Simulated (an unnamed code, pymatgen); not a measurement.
# Powder pattern of Al₃MoAu

Space group I4mm (no. 107), a = 3.7283 Å, c = 12.7117 Å.

```
site  atom    x    y       z
  2a    Au  1/2  1/2  0.1256
  2a    Mo  1/2  1/2  0.4398
  4b    Al    0  1/2  0.2741
  2a    Al    0    0  0.4289
```

The structure is made up (other elements in a known structure type) and was relaxed with DFT (PBE) in that symmetry; it need not be stable.

Give the powder pattern for Mo Kα (mean) X-rays, λ = 0.71073 Å, 2θ from 1° to 30° (lines of intensity 0.5 or more; isotropic B of 0.29 Å² (Au), 0.36 Å² (Mo) and 0.7 Å² (Al)).

| 2θ (°) | d (Å) | I | hkl |
| --- | --- | --- | --- |
| 6.410 | 6.3558 | 19.4 | 002 |
| 11.401 | 3.5776 | 82.0 | 101 |
| 12.841 | 3.1779 | 15.7 | 004 |
| 14.588 | 2.7990 | 100.0 | 103 |
| 15.494 | 2.6363 | 43.3 | 110 |
| 16.782 | 2.4352 | 33.7 | 112 |
| 19.312 | 2.1186 | 19.7 | 006 |
| 19.481 | 2.1005 | 13.3 | 105 |
| 20.174 | 2.0290 | 48.4 | 114 |
| 21.979 | 1.8642 | 32.0 | 200 |
| 22.917 | 1.7888 | 4.5 | 202 |
| 24.826 | 1.6532 | 21.5 | 211 |
| 24.853 | 1.6514 | 19.9 | 116 |
| 25.144 | 1.6326 | 15.5 | 107 |
| 25.536 | 1.6079 | 10.0 | 204 |
| 25.847 | 1.5890 | 0.9 | 008 |
| 26.481 | 1.5516 | 38.1 | 213 |
| 29.419 | 1.3995 | 22.2 | 206 |
| 29.533 | 1.3943 | 8.0 | 215 |

The strongest lines are 103 at 14.59°, 101 at 11.40° and 114 at 20.17°. These are simulated lines (pymatgen; kinematic powder X-ray diffraction, neutral independent atoms without anomalous dispersion, Lorentz-polarisation factor of an unpolarised beam without monochromator).

Intensity goes as |F|² × multiplicity × Lorentz-polarisation factor, with F = Σ f exp(−B s²) × Σ exp 2πi(hx + ky + lz) over the elements, s = sin θ/λ (f in electrons):

| hkl | s (Å⁻¹) | Au: f·T × phase sum | Mo: f·T × phase sum | Al: f·T × phase sum | abs F | m | LP | I |
| --- | --- | --- | --- | --- | --- | --- | --- | --- |
| 103 | 0.179 | 68.43 × (1.43-1.40i) | 33.97 × (0.85-1.81i) | 9.31 × (-0.46+1.95i) | 185.3 | 8 | 121.1 | 100.0 |
| 110 | 0.190 | 67.46 × (2.00) | 33.33 × (2.00) | 9.10 × (-2.00) | 183.4 | 4 | 107.1 | 43.3 |
| 004 | 0.157 | 70.29 × (-2.00-0.03i) | 35.21 × (0.12-2.00i) | 9.75 × (2.86+0.32i) | 128.8 | 2 | 157.0 | 15.7 |

For 103, |F| is 71 % of what all atoms in phase would give; for 004 it is 48 %.

Predict the lines for neutrons of λ = 1.1545 Å, 1° to 55° (lines of intensity 2 or more), with isotropic B of 0.76 Å² (Au), 0.94 Å² (Mo) and 1.74 Å² (Al).

| 2θ (°) | d (Å) | I | hkl |
| --- | --- | --- | --- |
| 10.422 | 6.3558 | 2.1 | 002 |
| 18.571 | 3.5776 | 41.0 | 101 |
| 20.931 | 3.1779 | 7.8 | 004 |
| 23.803 | 2.7990 | 66.0 | 103 |
| 25.296 | 2.6363 | 28.6 | 110 |
| 27.425 | 2.4352 | 72.6 | 112 |
| 31.622 | 2.1186 | 37.5 | 006 |
| 31.903 | 2.1005 | 9.0 | 105 |
| 33.057 | 2.0290 | 100.0 | 114 |
| 36.077 | 1.8642 | 66.0 | 200 |
| 40.873 | 1.6532 | 16.6 | 211 |
| 40.919 | 1.6514 | 16.5 | 116 |
| 41.413 | 1.6326 | 12.5 | 107 |
| 42.078 | 1.6079 | 7.8 | 204 |
| 43.684 | 1.5516 | 39.1 | 213 |
| 48.719 | 1.3995 | 58.0 | 206 |
| 48.915 | 1.3943 | 7.2 | 215 |
| 50.197 | 1.3609 | 4.5 | 118 |
| 51.831 | 1.3208 | 14.4 | 109 |
| 51.942 | 1.3182 | 29.4 | 220 |
| 54.015 | 1.2712 | 2.9 | 0 0 10 |

The strongest lines are 114 at 33.06°, 112 at 27.43° and 200 at 36.08°. These are simulated lines (pymatgen; kinematic powder neutron diffraction, constant wavelength, bound coherent scattering lengths of natural elements, Lorentz factor 1/(sin² θ cos θ), nuclear scattering alone).

Scattering powers: Au Z = 79, b = 7.63 fm, Mo Z = 42, b = 6.715 fm and Al Z = 13, b = 3.449 fm.

Run times and hardware (Al3MoAu), all on 4 threads of Arm Neoverse V1, shared host:

| program | run | level | atoms | k-mesh | cutoff | wall time |
| --- | --- | --- | --- | --- | --- | --- |
| pymatgen | X-ray powder pattern | – | – | – | – | 1.4 s |
| pymatgen | neutron powder pattern | – | – | – | – | 1.4 s |
| unnamed code | cell relaxation | PBE | 5 | 9×9×9 | 420 eV | 54 s |

[Logs are printed without paths, hosts, clocks, repeated set-up lines and the standing remarks that a program may print on its own settings, such as how far it seeks lower states.]

[A formula made up here can match a known compound.]
